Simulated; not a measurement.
# Dielectric response of In2O3 (0001) films, part 2 of 3

Wanted: ε of corundum In2O3 (0001) by finite fields on slabs, and the band edges against the vacuum where run.

Plane-wave DFT, PBE, built-in PAW (the session's first sound run).

So far, gap on the k-mesh (eV): step 2 (relaxation, 15 atoms, units 3) 1.45; step 3 (applied field, field 0.1 V/Å) 1.44; step 4 (applied field, field -0.1 V/Å) 1.44; step 6 (field 0.05 V/Å, other threshold, other force threshold) 1.45; step 7 (field -0.05 V/Å, other threshold, other force threshold) 1.45.

## Step 9: Relaxing the slab, 20 atoms, units 4

This step: plane-wave DFT, PBE, built-in PAW.

System of this step: In2O3 (0001), 4 units. The cell holds 20 atoms: 8 In and 12 O. Cell: a = 5.490 Å, b = 5.490 Å, c = 26.987 Å, α = 90.0°, β = 90.0°, γ = 120.0°. It derives from In2O3 (corundum In2O3). Vacuum lies along c.

The next thickness, treated alike, so that differences show the interior and the faces cancel.

The input, input.yaml:

```yaml
crystal:
  lattice:
    - [5.49, 0.0, 0.0]
    - [-2.745, 4.75447947, 0.0]
    - [0.0, 0.0, 26.9865266667]
  atoms:
    - { symbol: In, position: [0.66666667, 0.33333333, 0.3334997538] }
    - { symbol: O, position: [0.298, 0.0, 0.3655810714] }
    - { symbol: O, position: [0.0, 0.298, 0.3655810714] }
    - { symbol: O, position: [0.702, 0.702, 0.3655810714] }
    - { symbol: In, position: [0.33333333, 0.66666667, 0.3976623891] }
    - { symbol: In, position: [0.0, 0.0, 0.4231123729] }
    - { symbol: O, position: [0.03533333, 0.66666667, 0.4551936905] }
    - { symbol: O, position: [0.33333333, 0.36866667, 0.4551936905] }
    - { symbol: O, position: [0.63133333, 0.96466667, 0.4551936905] }
    - { symbol: In, position: [0.66666667, 0.33333333, 0.4872750081] }
    - { symbol: In, position: [0.33333333, 0.66666667, 0.5127249919] }
    - { symbol: O, position: [0.96466667, 0.33333333, 0.5448063095] }
    - { symbol: O, position: [0.66666667, 0.63133333, 0.5448063095] }
    - { symbol: O, position: [0.36866667, 0.03533333, 0.5448063095] }
    - { symbol: In, position: [0.0, 0.0, 0.5768876271] }
    - { symbol: In, position: [0.66666667, 0.33333333, 0.6023376109] }
    - { symbol: O, position: [0.702, 0.0, 0.6344189286] }
    - { symbol: O, position: [0.0, 0.702, 0.6344189286] }
    - { symbol: O, position: [0.298, 0.298, 0.6344189286] }
    - { symbol: In, position: [0.33333333, 0.66666667, 0.6665002462] }
kpoints:
  mp_grid: { grid: [6, 6, 1] }
hamiltonian:
  xc: pbe
scf:
  occupations: { method: fermi_dirac, width: 0.03 }
  convergence: { dr2_threshold: 1.0e-09 }
efield:
  axis: 3
  dipole_correction: true
  ramp_position: 0.97
  ramp_width: 0.06
relax:
  f_tol: 0.003
  max_steps: 100
output:
  eigenvalues: true
  write_potential: true
  write_density: true
  volumetric_format: npy
  elf: true
```

Run with:

```bash
> dft run input.yaml --threads 4 --pin off --max-ram 8192MiB --backend cpu --events-out ev --progress --plain --runs-dir out
```

The job ended after 3.4 min (4 threads of Intel Xeon at 2.70GHz, shared host; peak memory 1.9 GiB; 12 min of CPU time).

Step by step:

```
step  energy less that of the first step (eV)  largest force component (eV/Å)
   1                                   0.0000                          3.0001
   2                                  -1.3536                          1.5189
   3                                  -1.9336                          0.5223
   4                                  -2.0764                          0.1380
   5                                  -2.0895                          0.1273
   6                                  -2.0909                          0.0859
   7                                  -2.0920                          0.0060
   8                                  -2.0920                          0.0020
```

The run keeps the 3 symmetry operations that it works with, so distortions that break them were not tested.

The atoms that moved most (Å):

```
atom      dx      dy      dz  length
In20   0.000   0.000  -0.569   0.569
 In1   0.000   0.000   0.569   0.569
 In6   0.000   0.000  -0.262   0.262
In15   0.000   0.000   0.262   0.262
  O3   0.067   0.058  -0.164   0.186
  O4  -0.084   0.029  -0.164   0.186
  O2   0.017  -0.087  -0.164   0.186
 O17  -0.017   0.087   0.164   0.186
```

The relaxation took 8 steps and lowered the energy by 2.1 eV; the largest force on the free atoms ends at 0.0020 eV/Å.

The gap is 1.31 eV, with the valence edge 6.13 eV and the conduction edge 4.83 eV under the upper vacuum level.

## Step 10: Atoms held, 20 atoms, units 4, field 0.1 V/Å

The input, input.yaml:

```yaml
crystal:
  lattice:
    - [5.4900000019, 0.0, 0.0]
    - [-2.7450000009, 4.7544794684, 0.0]
    - [0.0, 0.0, 26.9865266667]
  atoms:
    - { symbol: In, position: [0.6666666667, 0.3333333333, 0.3545679747] }
    - { symbol: O, position: [0.2919316099, -0.018300144, 0.35951474] }
    - { symbol: O, position: [0.018300144, 0.3102317538, 0.35951474] }
    - { symbol: O, position: [0.6897682462, 0.7080683901, 0.35951474] }
    - { symbol: In, position: [0.3333333333, 0.6666666667, 0.3959323051] }
    - { symbol: In, position: [0.0, 0.0, 0.4134111633] }
    - { symbol: O, position: [0.0264057472, 0.6633216299, 0.4525202458] }
    - { symbol: O, position: [0.3366783701, 0.3630841173, 0.4525202458] }
    - { symbol: O, position: [0.6369158827, 0.9735942528, 0.4525202458] }
    - { symbol: In, position: [0.6666666667, 0.3333333333, 0.489922685] }
    - { symbol: In, position: [0.3333333333, 0.6666666667, 0.5100773147] }
    - { symbol: O, position: [0.9735942561, 0.3366783788, 0.547479756] }
    - { symbol: O, position: [0.6633216212, 0.6369158773, 0.547479756] }
    - { symbol: O, position: [0.3630841227, 0.0264057439, 0.547479756] }
    - { symbol: In, position: [0.0, 0.0, 0.5865888361] }
    - { symbol: In, position: [0.6666666667, 0.3333333333, 0.6040676944] }
    - { symbol: O, position: [0.7080683874, 0.0183001433, 0.6404852598] }
    - { symbol: O, position: [-0.0183001433, 0.6897682441, 0.6404852598] }
    - { symbol: O, position: [0.3102317559, 0.2919316126, 0.6404852598] }
    - { symbol: In, position: [0.3333333333, 0.6666666667, 0.645432022] }
kpoints:
  mp_grid: { grid: [6, 6, 1] }
hamiltonian:
  xc: pbe
scf:
  occupations: { method: fermi_dirac, width: 0.03 }
  convergence: { dr2_threshold: 1.0e-10 }
efield:
  axis: 3
  dipole_correction: true
  ramp_position: 0.9463
  ramp_width: 0.1074
  amplitude: 0.1
output:
  write_potential: true
  write_density: true
  volumetric_format: npy
```

The job ended after 38 s (4 threads; peak memory 1.9 GiB).

The dipole is 0.118 e·Å, and the gap on the mesh 1.246 eV.

## Step 11: Atoms held, 20 atoms, units 4, field -0.1 V/Å

input.yaml: that of step 10 with these lines changed.

```diff
@@ -38,3 +38,3 @@
   ramp_width: 0.1074
-  amplitude: 0.1
+  amplitude: -0.1
 output:
```

Elapsed: 35 s, on 4 threads; peak memory 1.9 GiB.

The dipole is -0.118 e·Å, and the gap on the mesh 1.246 eV.

## Step 12: Response with the atoms held, 20 atoms, units 4

This step: plane-wave DFT, PBE, built-in PAW; response to a field along the normal, atoms held.

Local field over the applied field, running mean. From the potentials at -0.1 and 0.1 V/Å; running mean over 2.418 Å, taken twice. Local field over applied field against z:

```
z (Å)  local field over applied field
  5.0                           0.999
  5.5                           0.996
  6.0                           0.988
  6.5                           0.966
  7.0                           0.919
  7.5                           0.839
  8.0                           0.726
  8.5                           0.591
  9.0                           0.453
  9.5                           0.337
 10.0                           0.254
 10.5                           0.206
 11.0                           0.187
 11.5                           0.184
 12.0                           0.187
 12.5                           0.192
 13.0                           0.195
 13.5                           0.196
 14.0                           0.195
 14.5                           0.192
 15.0                           0.187
 15.5                           0.184
 16.0                           0.187
 16.5                           0.207
 17.0                           0.255
 17.5                           0.340
 18.0                           0.457
 18.5                           0.595
 19.0                           0.730
 19.5                           0.841
 20.0                           0.920
 20.5                           0.967
 21.0                           0.988
 21.5                           0.996
 22.0                           0.999
```

The induced dipole is that of a conductor 8.17 Å thick.

## Step 13: Relaxing the slab, 30 atoms, units 6

This step: plane-wave DFT, PBE, built-in PAW.

System of this step: In2O3 (0001), 6 units. The cell holds 30 atoms: 12 In and 18 O. Cell: a = 5.490 Å, b = 5.490 Å, c = 31.823 Å, α = 90.0°, β = 90.0°, γ = 120.0°. It derives from In2O3 (corundum In2O3). Vacuum lies along c.

The input, input.yaml:

```yaml
crystal:
  lattice:
    - [5.49, 0.0, 0.0]
    - [-2.745, 4.75447947, 0.0]
    - [0.0, 0.0, 31.8231933333]
  atoms:
    - { symbol: In, position: [0.66666667, 0.33333333, 0.2828125985] }
    - { symbol: O, position: [0.298, 0.0, 0.3100180183] }
    - { symbol: O, position: [0.0, 0.298, 0.3100180183] }
    - { symbol: O, position: [0.702, 0.702, 0.3100180183] }
    - { symbol: In, position: [0.33333333, 0.66666667, 0.3372234381] }
    - { symbol: In, position: [0.0, 0.0, 0.3588053912] }
    - { symbol: O, position: [0.03533333, 0.66666667, 0.386010811] }
    - { symbol: O, position: [0.33333333, 0.36866667, 0.386010811] }
[... 18 atom lines left out ...]
    - { symbol: O, position: [0.36866667, 0.33333333, 0.6899819817] }
    - { symbol: O, position: [0.66666667, 0.03533333, 0.6899819817] }
    - { symbol: O, position: [0.96466667, 0.63133333, 0.6899819817] }
    - { symbol: In, position: [0.0, 0.0, 0.7171874015] }
kpoints:
  mp_grid: { grid: [6, 6, 1] }
hamiltonian:
  xc: pbe
scf:
  occupations: { method: fermi_dirac, width: 0.03 }
  convergence: { dr2_threshold: 1.0e-09 }
efield:
  axis: 3
  dipole_correction: true
  ramp_position: 0.97
  ramp_width: 0.06
relax:
  f_tol: 0.003
  max_steps: 100
output:
  eigenvalues: true
  dos: { projected: true, e_range: [-7, 7] }
  write_potential: true
  write_density: true
  volumetric_format: npy
checkpoint:
  write: rel6.run
  compress: false
  write_wavefunctions: false
```

It took 8 min on 4 threads; peak memory 2.9 GiB; 29 min of CPU time.

The steps of the relaxation:

```
step  energy less that of the first step (eV)  largest force component (eV/Å)
   1                                   0.0000                          3.0430
   2                                  -1.4032                          1.4805
   3                                  -2.1048                          0.5018
   4                                  -2.1812                          0.1726
   5                                  -2.1801                          0.2838
   6                                  -2.1892                          0.0243
   7                                  -2.1900                          0.0105
   8                                  -2.1901                          0.0102
   9                                  -2.1901                          0.0004
```

Relaxation step 5 was tried and not accepted.

The run keeps the 3 symmetry operations that it works with, so distortions that break them were not tested.

The atoms that moved most (Å):

```
atom      dx      dy      dz  length
 In1   0.000   0.000   0.464   0.464
In30   0.000   0.000  -0.464   0.464
In25   0.000   0.000   0.352   0.352
 In6   0.000   0.000  -0.352   0.352
  O4  -0.089   0.024  -0.243   0.260
  O2   0.024  -0.089  -0.243   0.260
  O3   0.065   0.065  -0.243   0.260
 O27  -0.024   0.089   0.243   0.260
```

Running mean over 2.418 Å of the planar mean; the ramp of the sawtooth is left out. Electron's electrostatic potential energy less the Fermi level against z:

```
z (Å)  electron's electrostatic potential energy less the Fermi level (eV)
    4                                                                 5.46
    5                                                                 5.46
    6                                                                 5.46
    7                                                                 5.40
    8                                                                 4.07
    9                                                                -1.24
   10                                                                -5.47
   11                                                                -5.19
   12                                                                -3.99
   13                                                                -3.93
   14                                                                -4.34
   15                                                                -4.24
   16                                                                -4.19
   17                                                                -4.25
   18                                                                -4.25
   19                                                                -3.92
   20                                                                -4.14
   21                                                                -5.49
   22                                                                -4.87
   23                                                               -0.358
   24                                                                 4.64
   25                                                                 5.43
   26                                                                 5.46
   27                                                                 5.46
   28                                                                 5.46
```

The relaxation took 9 steps and lowered the energy by 2.2 eV; the largest force on the free atoms ends at 4.0e-4 eV/Å.

The gap is 1.15 eV, with the valence edge 6.06 eV and the conduction edge 4.91 eV under the upper vacuum level.

## Step 14: Single point, 30 atoms, units 6, field 0.1 V/Å

The input, input.yaml:

```yaml
crystal:
  lattice:
    - [5.4900000019, 0.0, 0.0]
    - [-2.7450000009, 4.7544794684, 0.0]
    - [0.0, 0.0, 31.8231933333]
  atoms:
    - { symbol: In, position: [0.6666666667, 0.3333333333, 0.2974087497] }
    - { symbol: O, position: [0.2929482999, -0.0187385899, 0.302379637] }
    - { symbol: O, position: [0.0187385899, 0.3116868897, 0.302379637] }
    - { symbol: O, position: [0.6883131103, 0.7070517001, 0.302379637] }
    - { symbol: In, position: [0.3333333333, 0.6666666667, 0.3339352712] }
    - { symbol: In, position: [0.0, 0.0, 0.3477408499] }
    - { symbol: O, position: [0.0292958344, 0.6673117934, 0.3815870015] }
    - { symbol: O, position: [0.3326882066, 0.361984041, 0.3815870015] }
[... 18 atom lines left out ...]
    - { symbol: O, position: [0.3737183668, 0.3520719209, 0.6976203627] }
    - { symbol: O, position: [0.6479280791, 0.0216464459, 0.6976203627] }
    - { symbol: O, position: [0.9783535541, 0.6262816332, 0.6976203627] }
    - { symbol: In, position: [0.0, 0.0, 0.7025912519] }
kpoints:
  mp_grid: { grid: [6, 6, 1] }
hamiltonian:
  xc: pbe
scf:
  occupations: { method: fermi_dirac, width: 0.03 }
  convergence: { dr2_threshold: 1.0e-10 }
efield:
  axis: 3
  dipole_correction: true
  ramp_position: 0.9578
  ramp_width: 0.0845
  amplitude: 0.1
output:
  write_potential: true
  write_density: true
  volumetric_format: npy
```

Elapsed: 73 s, on 4 threads; peak memory 3 GiB; 4.4 min of CPU time.

The dipole is 0.176 e·Å, and the gap on the mesh 1.040 eV.

## Step 15: Single point, 30 atoms, units 6, field -0.1 V/Å

input.yaml: that of step 14 with these lines changed.

```diff
@@ -48,3 +48,3 @@
   ramp_width: 0.0845
-  amplitude: 0.1
+  amplitude: -0.1
 output:
```

It took 70 s on 4 threads; peak memory 3 GiB.

The dipole is -0.176 e·Å, and the gap on the mesh 1.040 eV.

## Step 16: Response with the atoms held, 30 atoms, units 6

This step: plane-wave DFT, PBE, built-in PAW; response to a field along the normal, atoms held.

Local field over the applied field, running mean. From the potentials at -0.1 and 0.1 V/Å; running mean over 2.418 Å, taken twice. Local field over applied field against z:

z (Å), local field over applied field and a bar from the least value:
```
      5.0      0.998 ##############################
      5.5      0.995 ##############################
      6.0      0.985 #############################
      6.5      0.959 #############################
      7.0      0.905 ###########################
      7.5      0.819 #######################
      8.0      0.701 ###################
      8.5      0.563 ##############
      9.0      0.428 #########
      9.5      0.318 #####
     10.0      0.242 ##
     10.5      0.200 #
     11.0      0.185 
     11.5      0.185 
     12.0      0.188 
     12.5      0.193 
     13.0      0.196 
     13.5      0.198 #
     14.0      0.199 #
     14.5      0.199 #
     15.0      0.200 #
     15.5      0.200 #
     16.0      0.200 #
     16.5      0.200 #
     17.0      0.200 #
     17.5      0.199 #
     18.0      0.199 #
     18.5      0.197 
     19.0      0.195 
     19.5      0.191 
     20.0      0.187 
     20.5      0.184 
     21.0      0.189 
     21.5      0.211 #
     22.0      0.265 ###
     22.5      0.353 ######
     23.0      0.474 ###########
     23.5      0.613 ################
     24.0      0.746 #####################
     24.5      0.853 #########################
     25.0      0.928 ###########################
     25.5      0.971 #############################
     26.0      0.989 ##############################
     26.5      0.996 ##############################
     27.0      0.999 ##############################
```

The induced dipole is that of a conductor 12.20 Å thick.

## Step 17: Relaxing in the field, 30 atoms, units 6, field 0.05 V/Å

This step: plane-wave DFT, PBE, built-in PAW.

The same pair of relaxations in the field for this thickness.

input.yaml: that of step 15 with these lines changed.

```diff
@@ -46,5 +46,8 @@
   dipole_correction: true
-  ramp_position: 0.9578
-  ramp_width: 0.0845
-  amplitude: -0.1
+  ramp_position: 0.97
+  ramp_width: 0.06
+  amplitude: 0.05
+relax:
+  f_tol: 0.0006
+  max_steps: 70
 output:
```

It took 4.3 min on 4 threads; peak memory 2.9 GiB; 16 min of CPU time.

The steps of the relaxation:

```
step  energy less that of the first step (eV)  largest force component (eV/Å)
   1                                   0.0000                          0.0339
   2                                  -0.0005                          0.0066
   3                                  -0.0005                          0.0045
   4                                  -0.0006                          0.0019
   5                                  -0.0006                          0.0007
   6                                  -0.0006                          0.0027
   7                                  -0.0006                          0.0004
```

Relaxation step 6 was tried and not accepted.

Forces are held to the 3 operations that the run works with; a distortion that breaks them can't arise in this run.

The relaxed structure:

```xyz
30
Lattice="5.4900 0.0000 0.0000 -2.7450 4.7545 0.0000 0.0000 0.0000 31.8232" Properties=species:S:1:pos:R:3
In    2.7450    1.5848    9.4735
O     1.6593   -0.0896    9.6214
O    -0.7520    1.4818    9.6214
O     1.8377    3.3623    9.6214
In    0.0000    3.1697   10.6264
In    0.0000    0.0000   11.0662
O    -1.6713    3.1716   12.1415
O     0.8340    1.7213   12.1415
O     0.8373    4.6161   12.1415
In    2.7450    1.5848   13.1121
In    0.0000    3.1697   13.7295
O     4.3769    1.5993   14.6698
O     1.9166    2.9908   14.6698
O     1.9416    0.1644   14.6698
In    0.0000    0.0000   15.5502
In    2.7450    1.5848   16.2754
O     3.8586   -0.0147   17.1517
O    -1.9165    3.3490   17.1517
O     0.8029    1.4202   17.1517
In    0.0000    3.1697   18.0939
In    0.0000    0.0000   18.7145
O     1.6705    3.1655   19.6782
O    -0.8316    4.6185   19.6782
O    -0.8389    1.7250   19.6782
In    2.7450    1.5848   20.7570
In    0.0000    3.1697   21.1960
O     1.0848    1.6733   22.1992
O     3.4985    0.1028   22.1992
O     3.6517    2.9784   22.1992
In    0.0000    0.0000   22.3679
```

The relaxation took 7 steps and lowered the energy by 5.5e-4 eV; the largest force on the free atoms ends at 4.5e-4 eV/Å.

The dipole is 0.110 e·Å, and the gap on the mesh 1.148 eV.

(Continued in part 3 of 3.)

[Logs are printed without paths, hosts, clocks, repeated set-up lines and the standing remarks that a program may print on its own settings, such as how far it seeks lower states.]

[Hosts, paths, dates, database ids (printed as entryN), source tags and the programs' standing remarks are cut or masked in the printed files.]

[Maps of the electrostatic potential energy from the program leave out the sawtooth potential of an applied field or a dipole correction, so their vacuum need not be flat; planar profiles and work functions include it.]
